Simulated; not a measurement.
# CaMgCl2 (built on the sites of a database entry of CaCl): phonon inputs changed, part 2 of 2

Wanted: the effect of changed and faulty phonon settings on CaMgCl2 (built on the sites of a database entry of CaCl).

DFT PBEsol, scalar-relativistic, plane waves, norm-conserving pseudopotentials.

So far, highest optical mode at the zone centre (no LO-TO term) (cm⁻¹): step 2 (linear response at the zone centre) 276; step 3 (the dispersion) 276.

The structure was built from a prototype and need not be the compound's stable phase.

## Step 4: Test: finite displacements in the unit cell alone

The change under test: finite displacements in the unit cell alone. Against the base run the input also has a cap on SCF iterations.

File input.yaml:

```yaml
crystal:
  lattice:
    - [3.4388952826, 0.0, 0.0]
    - [0.0, 3.4388952826, 0.0]
    - [0.0, 0.0, 8.1631752804]
  atoms:
    - { symbol: Mg, position: [0.0, 0.5, 0.1674194911] }
    - { symbol: Ca, position: [0.5, 0.0, 0.839983771] }
    - { symbol: Cl, position: [0.0, 0.5, 0.6725275582] }
    - { symbol: Cl, position: [0.5, 0.0, 0.3200691798] }
kpoints:
  mp_grid: { grid: [12, 12, 6] }
hamiltonian:
  xc: pbesol
  pseudopotentials: { kind: nc }
scf:
  occupations: { method: methfessel_paxton, width: 0.2 }
  max_iter: 90
output:
  eigenvalues: true
phonons:
  method: fd
```

Launch:

```console
> dft run input.yaml --threads 8 --pin off --max-ram 14336MiB --backend cpu --events-out ev --progress --plain --runs-dir out
```

Numbers of over 12 decimals in the logs are rounded to 6 here.

Output:

```text
Error: invalid value for `phonons.supercell`: required by the finite-displacement method on a deck with neither qmesh nor qpoints — the diagonal repeat sets the real-space truncation of the force constants; set supercell: [n1, n2, n3], or qmesh: [n1, n2, n3] to solve the wavevectors of that mesh each in its own smallest supercell, or method: dfpt for the supercell-free response
```

Wall time 0.02 s (8 threads of Arm Neoverse V2, shared host); peak memory 0.031 GiB.

The input was rejected at the start.

The program's message: “Error: invalid value for `phonons.supercell`: required by the finite-displacement method on a deck with neither qmesh nor qpoints — the diagonal repeat sets the real-space truncation of the force cons …”

The fault put into the input: finite displacements without a supercell.

## Step 5: Test: Fermi-Dirac smearing 0.025 eV

The change under test: Fermi-Dirac smearing 0.025 eV. Smearing changes how the states near the Fermi level or the gap screen a displacement.

input.yaml, the sections that differ from step 4:

```yaml
scf:
  occupations: { method: fermi_dirac, width: 0.025 }
phonons:
  method: dfpt
  qmesh: [2, 2, 1]
  temperatures: { t_max: 1000, t_step: 50 }
  qpath:
    path:
      - [[0.0, 0.0, 0.0], [0.0, 0.5, 0.0], [0.5, 0.5, 0.0], [0.0, 0.0, 0.0], [0.0, 0.0, 0.5], [0.0, 0.5, 0.5], [0.5, 0.5, 0.5], [0.0, 0.0, 0.5]]
      - [[0.0, 0.5, 0.0], [0.0, 0.5, 0.5]]
      - [[0.5, 0.5, 0.0], [0.5, 0.5, 0.5]]
    npoints: 10
# crystal, kpoints, hamiltonian, output: as in step 4
```

Output:

```text
[...]
Crystal: 4 atoms, lattice volume = 96.538 Å³
Basis set: ecut = 1142.878222 eV, 8481 PW (Γ), exchange–correlation on 80×80×192 points (8 copies of the dense FFT grid, shifted against one another)
Bands: 21, of which v1, the nominal top of the filled ones, is band 17 counted from 1 (16 counted from 0)
Symmetry: 8 space group operations
k-points: 112 of 864 (time reversal used)
[...]
SCF iter   1: F=—  HF=-3577.005475 eV  |F-HF|=—  |Δ(HF+E_count)|=         —  Δρ=2.15e-1  dr2=2.32e2  ethr=3.10e-3  ⟨swp⟩=14.1  Hψ=21463  notcnv=0
[...]
SCF iter  17: F=-3561.249800 eV  HF=-3561.249800 eV  |F-HF|=2.73e-12  |Δ(HF+E_count)|=  1.55e-11  Δρ=5.12e-8  dr2=5.60e-12  ethr=1.00e-12  ⟨swp⟩=11.1  Hψ=17080  notcnv=0
SCF 1 converged in 17 iterations: F = -3561.249800 eV  dr2 = 5.60e-12
[...]
SCF iter  10: F=-3561.249800 eV  HF=-3561.249800 eV  |F-HF|=9.09e-13  |Δ(HF+E_count)|=  7.90e-10  Δρ=6.12e-8  dr2=4.91e-12  ethr=1.00e-12  ⟨swp⟩=3.5  Hψ=9683  notcnv=0
SCF 2 converged in 10 iterations: F = -3561.249800 eV  dr2 = 4.91e-12
[...]
SCF converged after 17 iterations
Free energy (F): -3561.249800 eV
[...]
Internal energy: -3561.248263 eV  (E = F + TS)
E sigma→0 (E₀):  -3561.249031 eV
Entropy (-TS):   -0.001537 eV (-0.384 meV/atom)
Fermi energy:    6.941337 eV
[...]
--- Band table (eV; the first three rows and the last of 112) ---
  k-point 0: bands = [... 13 lower, 2.1467, 2.5865, 2.5865, 4.2631, 6.9784, 8.5372, 8.7565, 10.2252]
  k-point 1: bands = [... 13 lower, 2.1458, 2.5876, 2.5876, 4.4073, 6.9793, 8.2602, 8.9190, 10.2023]
  k-point 2: bands = [... 13 lower, 2.1440, 2.5898, 2.5898, 4.7024, 6.9810, 7.8674, 9.0985, 10.1146]
  k-point 111: bands = [... 13 lower, 0.6910, 1.4333, 2.1621, 7.4692, 7.7281, 7.7281, 8.4920, 9.1384]
[...]
ASR residual: 6.806e-3 → 0.000e0 eV/Å²; symmetrization residual: 6.239e-5 eV/Å²
  ASR residual per site (eV/Å²): 6.81e-3 9.50e-5 2.28e-5 3.11e-5
[...]
--- Phonons (arbitrary-q DFPT): 3 irreducible q on the 2×2×1 mesh ---
[...]
interpolated dispersion: 93 rows × 12 modes
[...]
```

Run time: 7 min. Hardware: 8 threads; peak memory 3.8 GiB; 55 min of CPU time.

This step gave:

```yaml
sum_rule_residual_before_enforcement: 0.006806 eV/Å²
highest_optical_mode_at_the_zone_centre_no_lo_to_term: 276.8 cm⁻¹
lowest_optical_zone_centre_mode: 47.15 cm⁻¹
lowest_mode_on_the_q_mesh_acoustic_modes_at_gamma_apart: -34.23 cm⁻¹
highest_frequency_at_a_solved_wavevector_no_lo_to_term_at_gamma: 276.8 cm⁻¹
```

Frequencies (cm⁻¹) solved at each irreducible wavevector; negative means imaginary. Frequencies by wavevector, by row:

```
q in reciprocal lattice units  star  mode 1  mode 2  mode 3  mode 4  mode 10  mode 11  mode 12
                        0 0 0     1       0       0       0    47.1    179.3    196.1    276.8
                     0 -0.5 0     2   -34.2    78.4    79.2   103.4    212.8    245.2    266.8
                  -0.5 -0.5 0     1    98.2   137.9   138.8   148.6    171.6    228.3    228.3
```

Patterns of degenerate modes are one choice out of their space. The modes at Γ (shares of kinetic energy by element, %):

```
mode  frequency (cm⁻¹)  symmetry  Mg %  Ca %  Cl %
   1               0.0  acoustic    18    30    52
   2               0.0  acoustic    18    30    52
   3               0.0  acoustic    18    30    52
   4              47.1         E     3    14    83
   5              47.1         E     3    14    83
   6              82.8         E    78     6    16
   7              82.8         E    78     6    16
   8             116.9        A1     7    27    67
   9             179.3         E     1    50    49
  10             179.3         E     1    50    49
  11             196.1        A1    23    23    54
  12             276.8        A1    52    21    27
```

With Fermi-Dirac smearing 0.025 eV the modes on the same q mesh, paired by rank, move by up to 1.3 cm⁻¹.

## Step 6: Outcome

| Property | Result |
| --- | --- |
| highest optical mode at the zone centre (no LO-TO term), base | 276 cm⁻¹ |
| lowest optical zone-centre mode, base | 47.2 cm⁻¹ |
| highest optical mode at the zone centre (no LO-TO term), Fermi-Dirac smearing 0.025 eV | 277 cm⁻¹ |
| lowest optical zone-centre mode, Fermi-Dirac smearing 0.025 eV | 47.1 cm⁻¹ |

In words: With finite displacements in the unit cell alone the run was refused at the start: finite displacements without a supercell. With Fermi-Dirac smearing 0.025 eV the modes on the same q mesh, paired by rank, move by up to 1.3 cm⁻¹. The base run itself has imaginary modes: it ran to its end, but the structure is not a minimum. The q mesh is too sparse to interpolate, so only the solved wavevectors are given. With no gap, or one that is small against the smearing, the frequencies hang on the k mesh and the smearing, most of all near Kohn anomalies. A phonon run warned that its eigensolver left some bands unconverged in a pass. The starting cell was built on a prototype and not taken from a measurement, so the phase need not exist. These are harmonic frequencies at zero temperature: anharmonic shifts, linewidths and thermal expansion are left out.

[Logs are printed without paths, hosts, clocks, repeated set-up lines and the standing remarks that a program may print on its own settings, such as how far it seeks lower states.]

[Hosts, paths, dates, database ids (printed as entryN), source tags and the programs' standing remarks are cut or masked in the printed files.]
